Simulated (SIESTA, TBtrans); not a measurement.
# Transport through 9 atomic layers of AlP(001), P-terminated, between Pt(100) leads (relaxed at zero bias, lead layers held), part 2 of 3

Aim: how much does the transmission of 9 atomic layers of AlP(001), P-terminated, between Pt(100) leads (relaxed at zero bias, lead layers held) hang on the level of theory, and what does each level cost? The current runs along the third cell vector; the first and last atoms are layers of the leads.

SIESTA 5.4.2 and TBtrans 5.4.2; PBE, numerical atomic orbitals (DZP), PseudoDojo norm-conserving files converted to PSML; other levels are named step by step (the session's first sound run).

So far. Step 2 (Relaxation with the leads held): The path lists 5 of the run's 6 geometries; the energy of the last one is missing from the table. From the first geometry to the last the energy changes by -0.377 eV. Step 3 (One principal layer of the lead): SIESTA lists orbital radii in bohr. The longest on the lead's atoms, 6.39 bohr, is 3.38 Å, so two such orbitals overlap up to 6.77 Å; the nearest atoms of layers two apart are 10.12 Å apart.

**4. The junction at zero bias, case PBE, DZP, periodic**

This step: PBE, numerical atomic orbitals (DZP), PseudoDojo norm-conserving files converted to PSML; periodic run of the junction (SIESTA 5.4.2).

System of this step: 9 atomic layers of AlP(001), P-terminated, between Pt(100) leads as built, then relaxed. The cell holds 35 atoms: 26 Pt, 5 P and 4 Al. Its edges and angles: a = 3.970 Å, b = 3.970 Å, c = 37.724 Å, α = 90.0°, β = 90.0°, γ = 90.0°. Regions: left electrode layer, 8 atoms (8 Pt); scattering region, 19 atoms (10 Pt, 5 P and 4 Al); right electrode layer, 8 atoms (8 Pt). The structure's axis is c.

The junction runs as a periodic cell, and its Hamiltonian is saved for the transmission.

File DEV.fdf:

```
SystemLabel DEV
NumberOfAtoms 35
NumberOfSpecies 3
%block ChemicalSpeciesLabel
  1 78 Pt
  2 15 P
  3 13 Al
%endblock ChemicalSpeciesLabel
LatticeConstant 1.0 Ang
%block LatticeVectors
  3.970000 0.000000 0.000000
  0.000000 3.970000 0.000000
  0.000000 0.000000 37.724407
%endblock LatticeVectors
AtomicCoordinatesFormat Ang
%block AtomicCoordinatesAndAtomicSpecies
  0.000000 0.000000 0.992500 1
  1.985000 1.985000 0.992500 1
  1.985000 0.000000 2.977500 1
  0.000000 1.985000 2.977500 1
  0.000000 0.000000 4.962500 1
  1.985000 1.985000 4.962500 1
  1.985000 0.000000 6.947500 1
  0.000000 1.985000 6.947500 1
  0.000000 0.000000 8.969045 1
  1.985000 1.985000 8.902885 1
  1.985000 0.000000 10.975558 1
  -0.000000 1.985000 11.035753 1
  0.000000 0.000000 12.371906 2
  1.985000 -0.000000 13.766589 3
  1.985000 1.985000 15.120761 2
  0.000000 1.985000 16.497083 3
  0.000000 0.000000 17.869691 2
  1.985000 0.000000 19.242191 3
  1.985000 1.985000 20.618576 2
  0.000000 1.985000 21.973062 3
  -0.000000 0.000000 23.369405 2
  1.985000 -0.000000 24.707514 1
  0.000000 1.985000 24.767337 1
  -0.000000 -0.000000 26.779532 1
  1.985000 1.985000 26.847617 1
  1.985000 -0.000000 28.809513 1
  0.000000 1.985000 28.794954 1
  0.000000 0.000000 30.776907 1
  1.985000 1.985000 30.776907 1
  1.985000 0.000000 32.761907 1
  0.000000 1.985000 32.761907 1
  0.000000 0.000000 34.746907 1
  1.985000 1.985000 34.746907 1
  1.985000 0.000000 36.731907 1
  0.000000 1.985000 36.731907 1
%endblock AtomicCoordinatesAndAtomicSpecies
XC.Functional GGA
XC.Authors PBE
PAO.BasisSize DZP
PAO.EnergyShift 0.01 Ry
PAO.SplitNorm 0.15
Mesh.Cutoff 300 Ry
ElectronicTemperature 300 K
Spin non-polarized
MaxSCFIterations 200
SCF.MustConverge true
SCF.DM.Tolerance 0.0001
SCF.H.Tolerance 0.001 eV
SCF.Mixer.Method Pulay
SCF.Mixer.Weight 0.05
SCF.Mixer.History 10
WriteMullikenPop 1
%block kgrid.MonkhorstPack
  8 0 0 0.0
  0 8 0 0.0
  0 0 2 0.0
%endblock kgrid.MonkhorstPack
%block TS.Elecs
  Left
  Right
%endblock TS.Elecs
%block TS.Elec.Left
  HS ELEC.TSHS
  DM-init bulk
  chemical-potential Left
  semi-inf-direction -A3
  electrode-position 1
  bulk true
  Eta 0.0001 eV
  Out-of-core false
  tbt.Out-of-core false
%endblock TS.Elec.Left
%block TS.Elec.Right
  HS ELEC.TSHS
  DM-init bulk
  chemical-potential Right
  semi-inf-direction +A3
  electrode-position end -1
  bulk true
  Eta 0.0001 eV
  Out-of-core false
  tbt.Out-of-core false
%endblock TS.Elec.Right
%block TS.ChemPots
  Left
  Right
%endblock TS.ChemPots
%block TS.ChemPot.Left
  mu V/2
  contour.eq
    begin
      C-Left
      T-Left
    end
%endblock TS.ChemPot.Left
%block TS.Contour.C-Left
  part circle
  from -120.0 eV + V/2 to -10 kT + V/2
  points 40
  method g-legendre
%endblock TS.Contour.C-Left
%block TS.Contour.T-Left
  part tail
  from prev to inf
  points 10
  method g-fermi
%endblock TS.Contour.T-Left
%block TS.ChemPot.Right
  mu -V/2
  contour.eq
    begin
      C-Right
      T-Right
    end
%endblock TS.ChemPot.Right
%block TS.Contour.C-Right
  part circle
  from -120.0 eV - V/2 to -10 kT - V/2
  points 40
  method g-legendre
%endblock TS.Contour.C-Right
%block TS.Contour.T-Right
  part tail
  from prev to inf
  points 10
  method g-fermi
%endblock TS.Contour.T-Right
TS.Elecs.Neglect.Principal true
TS.Contours.Eq.Pole 2.5 eV
%block TS.Contours.nEq
  neq
%endblock TS.Contours.nEq
%block TS.Contour.nEq.neq
  part line
  from -|V|/2 - 5 kT to |V|/2 + 5 kT
  delta 0.02 eV
  method mid-rule
%endblock TS.Contour.nEq.neq
Diag.ParallelOverK true
SaveElectrostaticPotential true
DM.UseSaveDM true
SolutionMethod diagon
TS.HS.Save true
```

The run is started by

```
OMP_NUM_THREADS=1 mpirun -n 4 siesta DEV.fdf > periodic.scf0.out
```

What it wrote:

```text
[set-up: chosen lines alone; mixer, timer, moment and ruler lines and repeats of a warning are left out throughout]
                           *  WELCOME TO SIESTA  *
reinit: Reading from file DEV.fdf
reinit: System Label: DEV
Semicore shell(s) with  8 electrons included in the valence for Pt
# WARNING: This information might be incomplete!
siesta: System type = bulk
initatomlists: Number of atoms, orbitals, and projectors:     35   611   994
redata: Spin configuration                          = none
redata: Mesh Cutoff                                 =   300.0000 Ry
redata: Max. number of SCF Iter                     =      200
Total number of electrons:   505.000000
siesta: k-grid: Number of k-points = 77
Attempting to read DM from file... Failed...
InitMesh: MESH = 48 x 48 x 400 = 921600
InitMesh: Mesh cutoff (required, used) =   300.000   310.726 Ry
[...]
iscf     Eharris(eV)        E_KS(eV)     FreeEng(eV)     dDmax    Ef(eV) dHmax(eV)
   scf:    1   -75634.610832   -87595.001244   -87595.090392  1.060244 -0.004100546.070370
   scf:    2   358774.717568    40885.254370    40885.228625 37.186963 -2.847277**********
   scf:    3  -107767.745397   -89229.483891   -89229.541191 37.325167 -1.680098460.276490
   scf:    4   -92836.260440   -92664.965562   -92665.051758  0.685772 -1.688741214.407507
   scf:    5   -92211.158612   -92877.556956   -92877.629026  0.307393 -1.634685168.955898
   scf:    6   -93527.593295   -93503.928192   -93504.011647  0.272827 -1.561671 28.628640
   scf:    7   -93527.602546   -93525.374042   -93525.470441  0.101774 -1.574531 17.627541
   scf:    8   -93516.414775   -93531.528397   -93531.629004  0.129919 -1.698222 18.198899
   scf:    9   -93473.666925   -93516.021257   -93516.127803  0.151687 -1.908547 34.487496
   scf:   10   -93260.107081   -93481.369092   -93481.474386  0.178742 -1.954926 67.683927
   scf:   11   -93489.599227   -93550.347134   -93550.454034  0.212812 -2.463036 22.753921
   scf:   12   -93551.247333   -93552.229748   -93552.334173  0.048420 -2.425738 22.417661
   scf:   13   -93553.358717   -93558.433411   -93558.540866  0.082424 -2.504384  8.673625
   scf:   14   -93563.817095   -93562.529723   -93562.636742  0.046898 -2.572993  4.207483
   scf:   15   -93561.213706   -93562.453678   -93562.559534  0.038109 -2.527907  3.546938
   scf:   16   -93561.431659   -93562.100751   -93562.208319  0.033630 -2.627138  5.700808
   scf:   17   -93561.841164   -93562.783077   -93562.889247  0.023981 -2.631644  2.940667
   scf:   18   -93562.994167   -93562.946321   -93563.052872  0.004498 -2.633714  0.503528
   scf:   19   -93562.948599   -93562.951982   -93563.058631  0.001013 -2.635336  0.233116
   scf:   20   -93562.951623   -93562.952314   -93563.058960  0.000733 -2.637169  0.217389
   scf:   21   -93562.954223   -93562.953544   -93563.060223  0.000878 -2.639315  0.098924
   scf:   22   -93562.955968   -93562.954854   -93563.061642  0.001076 -2.641298  0.074154
   scf:   23   -93562.956860   -93562.956027   -93563.063024  0.001503 -2.642532  0.033714
   scf:   24   -93562.956442   -93562.956269   -93563.063312  0.000564 -2.642259  0.024027
   scf:   25   -93562.956245   -93562.956265   -93563.063323  0.000247 -2.642972  0.022125
   scf:   26   -93562.956445   -93562.956374   -93563.063512  0.000580 -2.643730  0.025670
   scf:   27   -93562.956364   -93562.956381   -93563.063542  0.000211 -2.644232  0.023721
   scf:   28   -93562.956311   -93562.956356   -93563.063568  0.000475 -2.645371  0.028554
   scf:   29   -93562.956346   -93562.956351   -93563.063570  0.000066 -2.645573  0.027669
   scf:   30   -93562.956324   -93562.956341   -93563.063573  0.000200 -2.646257  0.024762
   scf:   31   -93562.956322   -93562.956335   -93563.063581  0.000082 -2.646550  0.018391
   scf:   32   -93562.956331   -93562.956333   -93563.063589  0.000087 -2.646760  0.015043
   scf:   33   -93562.956334   -93562.956338   -93563.063617  0.000402 -2.647184  0.002502
   scf:   34   -93562.956325   -93562.956332   -93563.063620  0.000131 -2.647333  0.001946
   scf:   35   -93562.956325   -93562.956329   -93563.063620  0.000069 -2.647404  0.001420
   scf:   36   -93562.956327   -93562.956328   -93563.063620  0.000020 -2.647429  0.000770
SCF Convergence by DM+H criterion
max |DM_out - DM_in|         :     0.0000202047
max |H_out - H_in|      (eV) :     0.0007697671
SCF cycle converged after 36 iterations
[...]
siesta: E_KS(eV) =           -93562.9563
[...]
Max    0.254385    constrained
[...]
siesta: Final energy (eV):
siesta:  Band Struct. =  -15791.213963
siesta:       Kinetic =   26770.707646
siesta:       Hartree =  286620.045022
siesta:         Edftu =       0.000000
siesta:       Eso     =       0.000000
siesta:    Ext. field =       0.000000
siesta:         Exch. =  -16135.287757
siesta:         Corr. =   -1065.763228
siesta:     Bulk bias =       0.000000
siesta:   Exch.-corr. =  -17201.050985
siesta:  Ion-electron = -603334.274640
siesta:       Ion-ion =  213581.616629
siesta:       Ekinion =       0.000000
siesta: D3 dispersion =       0.000000
siesta:         Total =  -93562.956328
siesta:         Fermi =      -2.647429
[...]
WARNING: BASIS_ENTHALPY and BASIS_HARRIS_ENTHALPY files are deprecated. They will be removed in future releases.
[...]
Job completed
Job completed
```

The job ended after 13 min (4 MPI ranks of Arm Neoverse V1, shared host; peak memory 1.5 GiB).

Numbers from this step:

* free energy: -93563.0636 eV
* Fermi energy: -2.647 eV
* orbitals: 611
* lead step: 0.01197 eV

This run is periodic; the leads' self-energies come in only at the next step. Counted from each run's Fermi level, the end layer's on-site energies lie 0.012 eV from those of the bulk electrode, a small step on average.

**5. Transmission at zero bias, case PBE, DZP, periodic**

This step: PBE, numerical atomic orbitals (DZP), PseudoDojo norm-conserving files converted to PSML; Hamiltonian of the periodic cell between leads' self-energies (TBtrans 5.4.2).

T(E) comes from the Green function of the saved Hamiltonian with both leads attached, energy by energy.

File TBT.fdf:

```
TS.Voltage 0 eV
TBT.HS DEV.TSHS
%block TBT.k
  14 0 0 0.0
  0 14 0 0.0
  0 0 1 0.0
%endblock TBT.k
%block TBT.Contour.line
  from -1.02 eV to 1.02 eV
  delta 0.04 eV
  method mid-rule
%endblock TBT.Contour.line
TBT.T.Bulk true
TBT.DOS.Gf true
TBT.T.Eig 0
TBT.Elecs.Eta 0.0001 eV
%include DEV.fdf
```

The run is started by

```
OMP_NUM_THREADS=1 mpirun -n 4 tbtrans TBT.fdf > periodic.tbt0.out
```

What it wrote:

```text
[set-up: chosen lines alone; mixer, timer, moment and ruler lines and repeats of a warning are left out throughout]
                           *  WELCOME TO TBtrans  *
reinit: Reading from file TBT.fdf
reinit: System Label: DEV
tbt: Number of transport k-points = 100
tbt: Electronic temperature (reference)             =  300.0000 K
tbt: No applied bias
tbt:           >> Electrodes <<
tbt: >> Left
tbt:   Chemical shift                               =    0.000000 eV
tbt:   Electronic temperature                       =  300.000000 K
tbt:   Electrode self-energy imaginary Eta          =  0.1000E-03 eV
tbt: >> Right
tbt:   Chemical shift                               =    0.000000 eV
tbt:   Electronic temperature                       =  300.000000 K
tbt:   Electrode self-energy imaginary Eta          =  0.1000E-03 eV
ts:              >> TBtrans contour <<
 Left principal cell is perfect!
 Right principal cell is perfect!
Region (19): [A]-device
  [ 9 -- 27 ]
  [ 1 -- 8 ]
  [ 9 -- 14 ]
  [ 28 -- 35 ]
  [ 20 -- 27 ]
Region (4): [TRI] device region
tbt: [memory] sum of electrode and sparse: 13.892 MB
tbt: Estimated file size of DEV.TBT.nc: 11.956 MB
[...]
Currents (ensure entire Fermi function window):
Left -> Right, V [V] / I [A]:  0.00000     V /  0.00000     A
Left -> Right, V [V] / P [W]:  0.00000     V /  0.00000     W
```

Wall time 9.2 min (4 MPI ranks); peak memory 0.24 GiB.

Numbers from this step:

- transmission at the Fermi level: 0.02147
- open channels of the lead: 4.118
- conductance: 0.02305 G₀
- conductance per area: 1.13e13 S/m²

One spin. The transmission by energy, zero at the Fermi level:

energy (eV), transmission and a bar from the least value:
```
   -1.000     0.0129 ####
   -0.960     0.0186 #######
   -0.880     0.0101 ##
   -0.840     0.0088 #
   -0.800     0.0088 #
   -0.720     0.0086 #
   -0.680     0.0070 
   -0.640     0.0070 
   -0.560     0.0071 
   -0.520     0.0076 
   -0.440     0.0072 
   -0.400     0.0085 #
   -0.360     0.0086 #
   -0.280     0.0115 ###
   -0.240     0.0125 ###
   -0.200     0.0146 #####
   -0.120     0.0216 #########
   -0.080     0.0237 ##########
   -0.040     0.0208 ########
    0.000     0.0215 #########
    0.040     0.0246 ##########
    0.080     0.0301 ##############
    0.120     0.0324 ###############
    0.160     0.0376 ##################
    0.200     0.0356 #################
    0.240     0.0333 ################
    0.280     0.0474 ########################
    0.320     0.0488 #########################
    0.360     0.0309 ##############
    0.400     0.0192 #######
    0.440     0.0153 #####
    0.520     0.0132 ####
    0.560     0.0159 #####
    0.640     0.0129 ###
    0.680     0.0204 ########
    0.720     0.0196 #######
    0.800     0.0221 #########
    0.840     0.0302 ##############
    0.880     0.0578 ##############################
    0.960     0.0379 ##################
    1.000     0.0335 ################
```

At the mean Fermi level; k in fractions of b1, b2. Transmission by k, the first 40 of 100 rows:

```
      k1       k2    weight         t
 -0.4286        0    0.0102  0.006574
 -0.3571        0    0.0102   0.00633
 -0.2857        0    0.0102  0.008064
 -0.2143        0    0.0102  0.008819
 -0.1429        0    0.0102   0.02142
-0.07143        0    0.0102   0.04952
       0        0  0.005102   0.07964
     0.5        0  0.005102  0.008004
 -0.4286  0.07143    0.0102   0.01607
 -0.3571  0.07143    0.0102   0.02464
 -0.2857  0.07143    0.0102   0.02304
 -0.2143  0.07143    0.0102   0.01375
 -0.1429  0.07143    0.0102   8.52e-4
-0.07143  0.07143    0.0102   0.01414
       0  0.07143    0.0102   0.04572
 0.07143  0.07143    0.0102   0.01414
  0.1429  0.07143    0.0102   8.52e-4
  0.2143  0.07143    0.0102   0.01375
  0.2857  0.07143    0.0102   0.02304
  0.3571  0.07143    0.0102   0.02464
  0.4286  0.07143    0.0102   0.01607
     0.5  0.07143    0.0102  0.009682
 -0.4286   0.1429    0.0102  0.003879
 -0.3571   0.1429    0.0102  0.005752
 -0.2857   0.1429    0.0102   0.01481
 -0.2143   0.1429    0.0102   0.00745
 -0.1429   0.1429    0.0102    0.1188
-0.07143   0.1429    0.0102   9.02e-4
       0   0.1429    0.0102   0.01935
 0.07143   0.1429    0.0102   9.02e-4
  0.1429   0.1429    0.0102    0.1188
  0.2143   0.1429    0.0102   0.00745
  0.2857   0.1429    0.0102   0.01481
  0.3571   0.1429    0.0102  0.005752
  0.4286   0.1429    0.0102  0.003879
     0.5   0.1429    0.0102  0.001093
 -0.4286   0.2143    0.0102  0.006923
 -0.3571   0.2143    0.0102   0.00233
 -0.2857   0.2143    0.0102   0.01262
 -0.2143   0.2143    0.0102   0.01591
```

Mulliken DOS an atom, one spin over height of the atomic layer and energy from the Fermi level.

Values in states/eV, 22 rows by 14 columns, each cell a mean:
```
0.22 0.16 0.15 0.10 0.05 0.07 0.04 0.07 0.05 0.10 0.15 0.16 0.15 0.13
0.23 0.18 0.16 0.11 0.06 0.11 0.05 0.11 0.06 0.11 0.16 0.18 0.16 0.14
0.23 0.17 0.14 0.08 0.04 0.05 0.03 0.06 0.04 0.08 0.14 0.17 0.18 0.17
0.27 0.19 0.15 0.08 0.04 0.03 0.02 0.03 0.04 0.08 0.15 0.18 0.21 0.21
0.27 0.19 0.14 0.07 0.03 0.02 0.01 0.02 0.03 0.07 0.15 0.19 0.21 0.17
0.26 0.20 0.15 0.07 0.03 0.02 0.01 0.02 0.03 0.07 0.15 0.20 0.22 0.16
0.32 0.23 0.16 0.10 0.04 0.02 0.01 0.02 0.04 0.10 0.17 0.23 0.27 0.28
0.45 0.31 0.22 0.14 0.05 0.03 0.02 0.03 0.05 0.15 0.22 0.32 0.40 0.42
0.57 0.35 0.22 0.15 0.05 0.03 0.02 0.03 0.04 0.14 0.22 0.35 0.53 0.58
0.71 0.40 0.21 0.15 0.05 0.03 0.02 0.03 0.05 0.15 0.21 0.40 0.63 0.91
0.77 0.46 0.18 0.14 0.04 0.02 0.02 0.02 0.04 0.14 0.18 0.48 0.68 0.94
0.90 0.46 0.16 0.13 0.04 0.02 0.02 0.02 0.05 0.14 0.17 0.49 0.81 1.15
1.03 0.57 0.16 0.14 0.04 0.02 0.02 0.02 0.04 0.14 0.17 0.56 0.90 1.27
0.98 0.47 0.14 0.12 0.04 0.02 0.01 0.02 0.04 0.12 0.14 0.47 0.84 1.16
0.99 0.49 0.13 0.11 0.03 0.02 0.01 0.02 0.03 0.11 0.14 0.49 0.83 0.97
0.93 0.46 0.12 0.09 0.03 0.01 0.01 0.01 0.03 0.09 0.12 0.45 0.79 0.79
0.93 0.44 0.12 0.09 0.03 0.01 0.01 0.01 0.03 0.09 0.13 0.42 0.80 0.78
1.00 0.47 0.12 0.08 0.02 0.01 0.01 0.01 0.02 0.08 0.12 0.46 0.87 0.80
0.89 0.40 0.11 0.07 0.02 0.01 0.01 0.01 0.02 0.07 0.11 0.39 0.76 0.59
0.87 0.42 0.11 0.07 0.02 0.01 0.01 0.01 0.02 0.07 0.11 0.42 0.78 0.53
0.85 0.43 0.11 0.06 0.03 0.01 0.01 0.01 0.03 0.06 0.11 0.45 0.80 0.57
0.97 0.51 0.14 0.08 0.04 0.02 0.01 0.01 0.03 0.07 0.15 0.52 0.86 0.68
```
Columns: height of the atomic layer (Å) from 8.94 to 28.8 (not evenly spaced); rows upwards: energy from the Fermi level (eV) from -1 to 1.

One spin. Table of open channels of the lead by energy, zero at the Fermi level:

```
energy (eV)  open channels of the lead
     -1.000                       3.94
     -0.920                       3.94
     -0.800                       3.92
     -0.720                       4.00
     -0.600                       4.26
     -0.520                       4.26
     -0.440                       4.26
     -0.320                       4.53
     -0.240                       4.79
     -0.160                       4.99
     -0.040                       4.44
      0.000                       4.12
      0.040                       3.74
      0.160                       2.80
      0.240                       2.45
      0.320                       2.37
      0.440                       1.87
      0.520                       1.58
      0.600                       1.62
      0.720                       1.78
      0.800                       1.70
      0.920                       1.70
      1.000                       1.70
```

One spin; device region. Density of states, device against energy, zero at the Fermi level; read off at these points:

```
energy (eV)  density of states, device (states/eV)
     -1.000                                   6.00
     -0.960                                   9.42
     -0.880                                   6.25
     -0.840                                   6.70
     -0.800                                   6.48
     -0.720                                   6.25
     -0.680                                   6.46
     -0.640                                   7.56
     -0.600                                   8.07
     -0.560                                   7.25
     -0.520                                   7.17
     -0.440                                   7.00
     -0.400                                   7.62
     -0.360                                   7.95
     -0.280                                   8.35
     -0.240                                   8.39
     -0.200                                   8.73
     -0.120                                   9.38
     -0.080                                   9.68
     -0.040                                   7.94
      0.000                                   7.31
      0.040                                   7.66
      0.080                                   7.34
      0.120                                   7.09
      0.200                                   6.13
      0.240                                   5.51
      0.280                                   5.10
      0.360                                   3.95
      0.400                                   3.66
      0.440                                   2.89
      0.520                                   2.60
      0.560                                   2.87
      0.640                                   2.58
      0.680                                   2.79
      0.720                                   2.74
      0.800                                   2.37
      0.840                                   2.52
      0.880                                   2.86
      0.960                                   2.42
      1.000                                   2.36
```

The conductance is 0.0231 G0. By hand: With G0 = 2e²/h = 77.48 µS, G = 0.0231 × 77.48 µS = 1.79 µS, a resistance of 560 kΩ a cell. Per area that is a resistance of 0.0882 Ω µm². The largest transmission lies at k = (-0.36, 0.36), 0.12.

[end of part 2 of 3]

[Logs are printed without paths, hosts, clocks, repeated set-up lines and the standing remarks that a program may print on its own settings, such as how far it seeks lower states.]

[Hosts, paths, dates, database ids (printed as entryN), source tags and the programs' standing remarks are cut or masked in the printed files.]

[The hand estimate by Mott's formula is printed only where it lies within 25 % of the full integral.]
